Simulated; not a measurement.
# Generalised stacking fault on (111) (shuffle set) of a GaAs-GaSb solid solution (48 atoms): cost and accuracy of settings, part 2 of 3

One fixed geometry of generalised stacking fault on (111) (shuffle set) of a GaAs-GaSb solid solution (48 atoms) is solved on a ladder of settings. A setting counts as converged where the r.m.s. difference of forces stays under 1 % of the r.m.s. force.

Kohn-Sham DFT, PBE, PAW (set soft_2), plane waves.

The cell: 24 Ga, 10 Sb and 14 As. The host structure and its lattice constant were typed by rule, without a check against the phase diagram. The levels lack spin–orbit coupling.

So far. Step 4 (Functional r2SCAN (500 eV)): Forces differ from the reference by 50 meV/Å r.m.s., 9.1 % of their size; the pressure by -2.4 GPa. Step 5 (Cutoff 600 eV): Forces differ from the reference by 0.088 meV/Å r.m.s., 0.016 % of their size, well within a tolerance of 1 %; the energy by -1.3 meV/atom.

## Step 6: Cutoff 200 eV

The basis is cut, and this run measures the price in accuracy. It goes from 420 to 200 eV.

input.yaml reads:

```yaml
crystal:
  lattice:
    - [8.2665, 0.0, 0.0]
    - [0.0, 7.159, 0.0]
    - [1.72216, 0.0, 20.24871]
  atoms:
    [... the 48 atom lines of step 2 ...]
kpoints:
  mp_grid: { grid: [2, 2, 1] }
hamiltonian:
  xc: pbe
scf:
  occupations: { method: fermi_dirac, width: 0.025 }
output:
  forces: true
  stress: true
  populations: true
  dos:
    method: { smearing: { sigma: 0.08 } }
    de: 0.1
    projected: { site_lists: { As: [As], Ga: [Ga], Sb: [Sb] } }
  eigenvalues: true
basis:
  ecutwfc: "200 eV"
```

The run is started by

```bash
$ dft run input.yaml --threads 4 --pin off --max-ram 8192MiB --backend cpu --events-out ev --progress --plain --runs-dir out
```

Numbers of over 12 decimals in the logs are rounded to 6 here.

Log:

```text
Warning: basis.ecutwfc = 200 eV is below the records' recommended 420 eV, and the density's cutoff is lower with it unless basis.ecutrho_ratio is high enough to keep the records' density cutoff: compare with a run at a higher cutoff
[...]
Crystal: 48 atoms, lattice volume = 1198.316 Å³
Basis set: ecut = 200 eV, 7731 PW (Γ), exchange–correlation on 80×72×192 points (8 copies of the dense FFT grid, shifted against one another)
Bands: 404, of which v1, the nominal top of the filled ones, is band 336 counted from 1 (335 counted from 0)
Symmetry: 1 space group operations
[...]
k-points: 4
[...]
SCF iter   1: F=—  HF=-223335.710524 eV  |F-HF|=—  |Δ(HF+E_count)|=         —  Δρ=6.00e-2  dr2=1.90e1  ethr=1.77e-3  ⟨swp⟩=5.8  Hψ=5335  notcnv=0  defer=50
[...]
SCF iter  11: F=-223262.327380 eV  HF=-223262.327380 eV  |F-HF|=6.52e-8  |Δ(HF+E_count)|=   4.57e-9  Δρ=1.53e-6  dr2=8.68e-8  ethr=1.49e-11  ⟨swp⟩=9.5  Hψ=7168  notcnv=0
SCF 1 converged in 11 iterations: F = -223262.327380 eV  dr2 = 8.68e-8
[...]
SCF converged after 11 iterations
Free energy (F): -223262.327380 eV
[...]
Internal energy: -223262.295369 eV  (E = F + TS)
E sigma→0 (E₀):  -223262.311374 eV
Entropy (-TS):   -0.032012 eV (-0.667 meV/atom)
Fermi energy:    7.875969 eV
[...]
--- Forces (eV/Å), atoms counted from 1 ---
  atom   1  Ga     1.22448235     0.51463741     0.54965177
  atom   2  Sb    -0.43738349     0.04507968    -1.03561227
  atom   3  Ga    -0.93874092     0.72631767     1.08274198
  atom   4  As    -0.00195242     0.00558646     0.12663113
  atom   5  Ga    -0.54331558     0.45314704     0.59461240
  atom   6  As    -0.52314764    -0.06396554    -0.03000125
  atom   7  Ga     1.15650280    -0.62292639     0.57914297
  atom   8  As    -0.09689781    -0.03372478     0.17502244
  atom   9  Ga     0.59105092    -0.06728277     1.14607771
  atom  10  As    -0.69170928    -0.05772188    -0.04338443
  atom  11  Ga    -1.16512861    -0.85418393     0.83958273
  atom  12  As    -0.16947689    -0.15184982     0.12558121
  atom  13  Ga     0.03528852    -0.00870813    -0.09845923
  atom  14  As    -0.01530685     0.09183035     0.18389589
[...]
atom  47  Ga     0.05540602     0.09524461    -1.39746280
  atom  48  Sb    -0.07527995     0.32021467    -0.30801080
  max |Σ_I F_I| component: 6.27e-5 eV/Å
--- Stress (GPa, compression-positive) ---
        3.465628       0.166232      -1.067768
        0.166232       3.282467      -0.436038
       -1.067768      -0.436038       3.665977
  P = ⅓ Tr σ = 3.4714 GPa (34.714 kbar)
--- Band table (eV) ---
[...]
--- Löwdin populations: 48 sites ---
  site symbol       q [e]
     0     Ga     13.1257
     1     Sb     14.6040
     2     Ga     13.1272
[...]
47     Sb     14.5049
  spilling = 0.003245 (of n_electrons = 672.000000)
```

The job ended after 35 s (4 threads of Arm Neoverse V2, shared host; peak memory 3.1 GiB; 2.2 min of CPU time).

The program notes that the cutoff lies under the one recommended for these potentials.

Forces differ from the reference by 84 meV/Å r.m.s., 15 % of their size, far over a tolerance of 1 %; the energy by +7625 meV/atom and the pressure by +0.037 GPa. The setting is coarser than the default on purpose.

## Step 7: Support functions medium

With localised support functions most steps grow linearly with size, though the diagonalisation grows faster unless the density matrix is cut; this run measures error and cost at this size. The level medium gives here a grid of 48×36×90 points and a radius of 4.37 Å.

This step: Kohn-Sham DFT, PBE, PAW (set soft_2), localised support functions (medium).

input.yaml, the sections that differ from step 6:

```yaml
scf:
  occupations: { method: fermi_dirac, width: 0.025 }
  eigensolver: { kind: { support_functions: { accuracy: medium } } }
  mixing: { beta: 0.4 }
  max_iter: 150
output:
  forces: true
  stress: true
# crystal, kpoints, hamiltonian: as in step 6
# basis: removed
```

Log:

```text
Warning: scf.eigensolver.kind.support_functions: disabling space-group detection — the functions' gradient is summed over unrotated k-points, so no spatial operation reduces the k-mesh or symmetrises the density; time reversal is kept, so that k and −k are solved as one point where they differ and the mesh holds both, and exact exchange and, on two spinor components, a DFT+U term hold to it where the run has them: [...]
settings of this run that can trade accuracy for cost: scf.eigensolver.kind.support_functions [...]
[...]
Crystal: 48 atoms, lattice volume = 1198.316 Å³
Basis set: ecut = 420 eV, 23397 PW (Γ), exchange–correlation on 120×96×288 points (8 copies of the dense FFT grid, shifted against one another)
Bands: 404, of which v1, the nominal top of the filled ones, is band 336 counted from 1 (335 counted from 0)
Symmetry: 1 space group operations
k-points: 4
[...]
Eigensolver: Support functions (medium, 48×36×90 points, laid for a spacing of at most 0.228497 Å, radius 4.366973 Å, 3 species' potentials softened for the grid, 2 wholly corrected for its errors in the mean over positions, 3 with the egg-box correction, energy correction by stochastic trace)
[...]
SCF iter   1: F=—  HF=-223610.433160 eV  |F-HF|=—  |Δ(HF+E_count)|=         —  Δρ=2.97e-2  dr2=8.53e0  ethr=1.00e-1
[...]
SCF iter  19: F=—  HF=-223628.389416 eV  |F-HF|=—  |Δ(HF+E_count)|=   7.16e-4  Δρ=5.00e-6  dr2=1.01e-6  ethr=2.19e-10  κ⁻¹=1.7e-5(r=7)
SCF iter  20: F=-223628.390069 eV  HF=-223628.390069 eV  |F-HF|=1.92e-7  |Δ(HF+E_count)|=   6.52e-4  Δρ=3.64e-6  dr2=3.76e-7  ethr=1.50e-10
SCF 1 converged in 20 iterations: F = -223628.411640 eV  dr2 = 3.76e-7
[...]
SCF converged after 20 iterations
Stability not checked: this state was not tested for a lower state beside it, because the mixer in use, unlike msr1, does not test its closes by its own steps (another_mixer; see scf.mixing.algorithm and scf.lower_state_search)
Free energy (F): -223628.411640 eV
[...]
Internal energy: -223628.382829 eV  (E = F + TS)
E sigma→0 (E₀):  -223628.397235 eV
Entropy (-TS):   -0.028811 eV (-0.600 meV/atom)
Fermi energy:    8.035360 eV
[...]
Σ components = -223628.411640   (vs F -223628.411640, Δ=0.00e0)
--- Forces (eV/Å), atoms counted from 1 ---
  atom   1  Ga     1.16575784     0.43683909     0.76304277
  atom   2  Sb    -0.50057162     0.05783574    -1.40205658
  atom   3  Ga    -0.87750579     0.71825946     1.01290044
  atom   4  As    -0.03086044     0.01115698     0.07014607
[...]
atom  48  Sb    -0.06133126     0.39476253    -0.12334702
  max |Σ_I F_I| component: 5.02e-3 eV/Å
--- Stress (GPa, compression-positive) ---
        3.467140       0.052493      -1.037638
        0.052493       3.476440      -0.519096
       -1.037638      -0.519097       3.372315
  P = ⅓ Tr σ = 3.4386 GPa (34.386 kbar)
--- Band table (eV) ---
[...]
guard bands above this table: 59 of the run's 404 bands (output.publish_guard_bands: true publishes all)
[...]
```

Wall time 3.9 min (4 threads); peak memory 2.6 GiB.

The program notes that the band table was not solved further than the SCF left it, the correction for the support functions is uncertain and it switched symmetry off.

Keys that differ from the reference: support_functions.accuracy = "medium", scf.max_iter = 150 and scf.mixing.beta = 0.4.

Forces differ from the reference by 0.44 meV/Å r.m.s., 0.079 % of their size, well within a tolerance of 1 %; the energy by -1.5 meV/atom.

## Step 8: RPW86 exchange with PBE correlation+rVV10

The model changes to rPW86 exchange with PBE correlation+rVV10: the semilocal functional is swapped along with the treatment of dispersion, so the differences belong to both.

This step: Kohn-Sham DFT, rPW86 exchange with PBE correlation+rVV10, PAW (set soft_2), plane waves.

input.yaml, the sections that differ from step 7:

```yaml
hamiltonian:
  xc: { exchange: rpw86, correlation: pbe }
  dispersion: rvv10
scf:
  occupations: { method: fermi_dirac, width: 0.025 }
output:
  forces: true
  stress: true
  populations: true
  dos:
    method: { smearing: { sigma: 0.15 } }
    de: 0.1
    projected: { site_lists: { As: [As], Ga: [Ga], Sb: [Sb] } }
  eigenvalues: true
# crystal, kpoints: as in step 7
```

Log:

```text
[...]
Crystal: 48 atoms, lattice volume = 1198.316 Å³
Basis set: ecut = 420 eV, 23397 PW (Γ), exchange–correlation on 128×108×320 points (8 copies of the dense FFT grid, shifted against one another)
Bands: 404, of which v1, the nominal top of the filled ones, is band 336 counted from 1 (335 counted from 0)
Symmetry: 1 space group operations
[...]
k-points: 4
[... 4 lines on functional and potentials left out ...]
rVV10 density: all electrons in the spheres
[...]
SCF iter   1: F=—  HF=-225152.481503 eV  |F-HF|=—  |Δ(HF+E_count)|=         —  Δρ=7.75e-3  dr2=3.90e-1  ethr=1.77e-3  ⟨swp⟩=6.0  Hψ=5769  notcnv=0  defer=2
[...]
SCF iter  10: F=—  HF=-225152.195143 eV  |F-HF|=—  |Δ(HF+E_count)|=   1.11e-7  Δρ=2.80e-6  dr2=2.93e-7  ethr=2.24e-10  ⟨swp⟩=2.0  Hψ=2191  notcnv=0  defer=240
SCF iter  11: F=-225152.195143 eV  HF=-225152.195143 eV  |F-HF|=7.60e-8  |Δ(HF+E_count)|=   3.89e-8  Δρ=1.53e-6  dr2=8.52e-8  ethr=1.49e-11  ⟨swp⟩=10.5  Hψ=8268  notcnv=0
SCF 1 converged in 11 iterations: F = -225152.195143 eV  dr2 = 8.52e-8
[...]
SCF converged after 11 iterations
Free energy (F): -225152.195143 eV
[...]
Internal energy: -225152.156531 eV  (E = F + TS)
E sigma→0 (E₀):  -225152.175837 eV
Entropy (-TS):   -0.038613 eV (-0.804 meV/atom)
Fermi energy:    8.042141 eV
[...]
Σ components = -225152.195143   (vs F -225152.195143, Δ=0.00e0)
--- Forces (eV/Å), atoms counted from 1 ---
  atom   1  Ga     1.12534206     0.47507144     0.77525565
  atom   2  Sb    -0.46387054     0.04007451    -1.41863433
  atom   3  Ga    -0.87328178     0.73619969     1.02369584
  atom   4  As    -0.02981029     0.00150336     0.06023300
[...]
atom  48  Sb    -0.07355589     0.41132964    -0.17093949
  max |Σ_I F_I| component: 3.42e-5 eV/Å
--- Stress (GPa, compression-positive) ---
        4.818069       0.038013      -0.929592
        0.038013       4.663235      -0.581498
       -0.929592      -0.581498       4.641527
  P = ⅓ Tr σ = 4.7076 GPa (47.076 kbar)
--- Band table (eV) ---
[...]
--- Löwdin populations: 48 sites ---
  site symbol       q [e]
     0     Ga     13.1553
     1     Sb     14.6583
     2     Ga     13.1517
[...]
47     Sb     14.5553
  spilling = 0.001546 (of n_electrons = 672.000000)
```

Run time: 99 s. Hardware: 4 threads; peak memory 5.8 GiB.

Keys that differ from the reference: hamiltonian.dispersion = "rvv10", hamiltonian.xc removed, hamiltonian.xc.correlation = "pbe" and hamiltonian.xc.exchange = "rpw86".

Forces differ from the reference by 20 meV/Å r.m.s., 3.6 % of their size; the pressure by +1.3 GPa.

## Step 9: All settings compared

Differences are against the plane-wave reference (Kohn-Sham DFT, PBE, PAW (set soft_2), plane waves), whose r.m.s. force component is 0.554 eV/Å. Energies are set beside the reference only for runs with its functional, potentials and electron count. The program adds a Pulay correction for the finite basis to its stress, so pressure follows the cutoff otherwise than in a code without one. Times are for 4 threads of Arm Neoverse V2, shared host. The reference's time includes Bader charges, the DOS and grids, which some other runs skip.

| run | Δ force, r.m.s. (meV/Å) | share of r.m.s. force (%) | Δ energy (meV/atom) | Δ pressure (GPa) | cycles | time | host memory (GiB) |
| --- | --- | --- | --- | --- | --- | --- | --- |
| reference | - | - | - | - | 9 | 3.7 min | 5.3 |
| Γ point alone | 154 | 27.9 | 239 | 1.75 | 12 | 19 s | 1.7 |
| functional r2SCAN (500 eV) | 50.3 | 9.08 | - | -2.44 | 10 | 2.6 min | 6.0 |
| cutoff 600 eV | 0.088 | 0.016 | -1.34 | -9.0e-4 | 9 | 2.4 min | 6.3 |
| cutoff 200 eV | 83.7 | 15.1 | 7625 | 0.0366 | 11 | 35 s | 3.1 |
| support functions medium | 0.436 | 0.0786 | -1.50 | 0.0039 | 20 | 3.9 min | 2.6 |
| rPW86 exchange with PBE correlation+rVV10 | 19.8 | 3.58 | - | 1.27 | 11 | 99 s | 5.8 |

## Step 10: What the reference run shows

With the settings judged, the reference run is read for its physics.

Neighbours are counted within 2.83 Å (Ga-As), 3.05 Å (Ga-Sb), cutoffs set anew for this text.

Length of the force by element and coordination:

| element | coordination | atoms | mean length of the force (eV/Å) | spread | least | most |
| --- | --- | --- | --- | --- | --- | --- |
| As | all | 14 | 0.270 | 0.191 | 0.0639 | 0.730 |
| As | 3 | 2 | 0.669 | 0.0609 | 0.609 | 0.730 |
| As | 4 | 12 | 0.203 | 0.105 | 0.0639 | 0.419 |
| Ga | all | 24 | 1.21 | 0.354 | 0.110 | 1.64 |
| Ga | 3 | 3 | 1.30 | 0.212 | 0.996 | 1.46 |
| Ga | 4 | 21 | 1.20 | 0.368 | 0.110 | 1.64 |
| Sb | all | 10 | 0.498 | 0.424 | 0.134 | 1.49 |
| Sb | 3 | 1 | 1.49 | 0 | 1.49 | 1.49 |
| Sb | 4 | 9 | 0.388 | 0.279 | 0.134 | 1.13 |

Intrinsic-atomic-orbital charges by element and coordination:

| element | coordination | atoms | mean charge (e) | spread | least | most |
| --- | --- | --- | --- | --- | --- | --- |
| As | all | 14 | -0.0406 | 0.0332 | -0.125 | -0.0079 |
| As | 3 | 2 | -0.120 | 0.005 | -0.125 | -0.115 |
| As | 4 | 12 | -0.0274 | 0.0069 | -0.0357 | -0.0079 |
| Ga | all | 24 | -0.131 | 0.0851 | -0.276 | 0.0272 |
| Ga | 3 | 3 | -0.183 | 0.0525 | -0.256 | -0.135 |
| Ga | 4 | 21 | -0.123 | 0.0863 | -0.276 | 0.0272 |
| Sb | all | 10 | 0.371 | 0.0489 | 0.267 | 0.425 |
| Sb | 3 | 1 | 0.292 | 0 | 0.292 | 0.292 |
| Sb | 4 | 9 | 0.380 | 0.0435 | 0.267 | 0.425 |

Bader charges by element and coordination:

| element | coordination | atoms | mean Bader charge (e) | spread | least | most |
| --- | --- | --- | --- | --- | --- | --- |
| As | all | 14 | -0.664 | 0.0137 | -0.688 | -0.629 |
| As | 3 | 2 | -0.681 | 0.0069 | -0.688 | -0.674 |
| As | 4 | 12 | -0.661 | 0.0124 | -0.675 | -0.629 |
| Ga | all | 24 | 0.508 | 0.0817 | 0.357 | 0.655 |
| Ga | 3 | 3 | 0.417 | 0.0427 | 0.357 | 0.453 |
| Ga | 4 | 21 | 0.521 | 0.0775 | 0.394 | 0.655 |
| Sb | all | 10 | -0.290 | 0.0365 | -0.352 | -0.233 |
| Sb | 3 | 1 | -0.339 | 0 | -0.339 | -0.339 |
| Sb | 4 | 9 | -0.284 | 0.0344 | -0.352 | -0.233 |

Density of states as counts of states in windows of 1 eV (from the Fermi level), total and the larger projections:

| from (eV) | to (eV) | total | Ga p | As p | Sb p | Ga s | Sb s | As s |
| --- | --- | --- | --- | --- | --- | --- | --- | --- |
| -14 | -13 | 0.0 | 0.0 | 0.0 | 0.0 | 0.0 | 0.0 | 0.0 |
| -13 | -12 | 1.0 | 0.1 | 0.0 | 0.0 | 0.3 | 0.2 | 0.4 |
| -12 | -11 | 12.4 | 2.2 | 0.2 | 0.3 | 2.7 | 1.4 | 5.4 |
| -11 | -10 | 23.5 | 5.1 | 0.3 | 0.3 | 2.8 | 3.9 | 10.4 |
| -10 | -9 | 11.0 | 2.7 | 0.2 | 0.1 | 0.9 | 5.1 | 1.7 |
| -9 | -8 | 0.1 | 0.0 | 0.0 | 0.0 | 0.0 | 0.0 | 0.0 |
| -8 | -7 | 1.5 | 0.1 | 0.2 | 0.4 | 0.7 | 0.0 | 0.0 |
| -7 | -6 | 24.1 | 1.8 | 5.0 | 4.7 | 11.2 | 0.5 | 0.7 |
| -6 | -5 | 11.6 | 1.2 | 2.7 | 1.9 | 4.3 | 0.7 | 0.7 |
| -5 | -4 | 6.9 | 1.0 | 1.6 | 1.3 | 1.9 | 0.5 | 0.4 |
| -4 | -3 | 25.5 | 8.8 | 8.1 | 5.9 | 1.6 | 0.4 | 0.5 |
| -3 | -2 | 31.6 | 10.9 | 12.2 | 6.8 | 0.9 | 0.3 | 0.2 |
| -2 | -1 | 29.1 | 8.9 | 12.3 | 6.9 | 0.5 | 0.1 | 0.1 |
| -1 | 0 | 14.1 | 3.3 | 6.0 | 3.6 | 0.6 | 0.2 | 0.2 |
| 0 | 1 | 7.6 | 2.4 | 1.3 | 1.1 | 1.7 | 0.3 | 0.5 |
| 1 | 2 | 16.6 | 5.2 | 2.6 | 2.0 | 3.6 | 0.7 | 1.2 |
| 2 | 3 | 27.5 | 8.2 | 5.3 | 3.3 | 5.5 | 1.2 | 1.5 |
| 3 | 4 | 26.7 | 13.6 | 3.8 | 2.4 | 2.0 | 0.9 | 0.8 |
| 4 | 5 | 34.3 | 16.3 | 5.3 | 3.7 | 1.9 | 0.7 | 0.6 |

Between -26 and -14 eV lie 240 more states.

The stored curve holds about 432 of the 672 electrons; the rest, give or take the few that broadening carries across the Fermi level, lie in deeper levels below its range.

The levels nearest the highest filled one (over half full), pooled over k-points and spins:

| level less the highest filled one (eV) | occupation |
| --- | --- |
| -0.149 | 2.00 |
| -0.112 | 1.99 |
| -0.0897 | 1.98 |
| -0.0343 | 1.86 |
| -0.0174 | 1.75 |
| 0 | 1.55 |
| 0.0526 | 0.592 |
| 0.0849 | 0.207 |
| 0.117 | 0.063 |
| 0.225 | 0.001 |
| 0.546 | 0 |
| 0.558 | 0 |

Valence density in the ca plane at fractional y = 0.000, with atoms of Ga and As and Sb within 0.2 Å of it. It is the smooth field of the valence electrons, not physical close to the nuclei.

Ten steps, logarithmic in the rise over the least value, from '0' (0 e/Å³) to '9' (30 e/Å³), each cell a mean:
```
00000000001366311134421000000000000000111000
00000000001599621257752100000000000000112111
00000000001488521258862100000000000000135421
00000000001234211246642100000000000000269841
01110000001111100123321000000000000000259941
11111000001110000011111000000000000000135521
11111000011110000000111000000110000000112110
11111000011110000000000000011111000000111100
00100000001110000000000000011111100001111000
00000000001111000000110000001111100001110000
00000000001122100011111000000111000001111000
00000000001366311124421000000000000000111000
00000000001599621258852000000000000000111110
00000000001488521259962100000000000000135421
00000000001234211237742000000000000000269841
01100000001111100113321000000000000000269941
11111000001110000001111000000000000000135521
11111000001100000000010000000000000000112210
11111000001100000000000000001111000001111100
00100000001110000000000000001111100001111000
00000000000111000001111000001111100001110000
00000000001122100111211000000111000001111000
```
Columns run along c (16.0 Å, from fractional 0.21 to 1.00 of the cell), rows up along a (8.3 Å). Atoms in or near the plane, at fractional coordinates: Ga at (0.94, 0.30), Ga at (0.94, 0.81), Ga at (0.44, 0.41), As at (0.56, 0.38), Ga at (0.44, 0.91), Sb at (0.56, 0.88).

Electrostatic potential energy in the ca plane at fractional y = 0.000, with atoms of Ga and As and Sb within 0.2 Å of it. With pseudopotentials it is smooth inside the atoms' cores, unlike the true potential.

Ten even steps from '0' (-15 eV) to '9' (12 eV), each cell a mean:
```
99999999985100157500015899999999999998877898
99999999984000036200002799999999999998754578
99999999985000036200001699999999999998510037
99999999987410267400002799999999999997300005
98889999988765688731025899999999999998300005
88788899887788899876567899999999999998620026
87778899876788999998888899988888999998764468
88888899876788999999887899987777899988778889
99889999987788999999888889876667889987778999
99999999988777899998888899987667889987678999
99999999997523589876678999988888899987778999
99999999985100158623237999999999999998878899
99999999984000037449944899999999999998754578
99999999985000047459953899999999999998510037
99999999997410268627734899999999999997300005
98889999998766789853347999999999999998300004
88788899998888999987778999999999999998610016
87778899988889999999888899999889999998764468
88888899988889999999887899998888899988777889
99888999998889999999887889988777889987678899
99999999998878899988888899998877889987678999
99999999998533688754468899999888899987778999
```
Columns run along c (16.0 Å, from fractional 0.21 to 1.00 of the cell; values clipped at the 3rd and 97th percentile), rows up along a (8.3 Å). Atoms in or near the plane, at fractional coordinates: Ga at (0.94, 0.30), Ga at (0.94, 0.81), Ga at (0.44, 0.41), As at (0.56, 0.38), Ga at (0.44, 0.91), Sb at (0.56, 0.88).

Mean intrinsic-atomic-orbital charges: As -0.04, Ga -0.13, Sb +0.37 e. Charges this small depend on the projection, at times even in sign. Mean Bader charges: As -0.66, Ga +0.51, Sb -0.29 e.

(Continued in part 3 of 3.)

[Logs are printed without paths, hosts, clocks, repeated set-up lines and the standing remarks that a program may print on its own settings, such as how far it seeks lower states.]

[Hosts, paths, dates, database ids (printed as entryN), source tags and the programs' standing remarks are cut or masked in the printed files.]
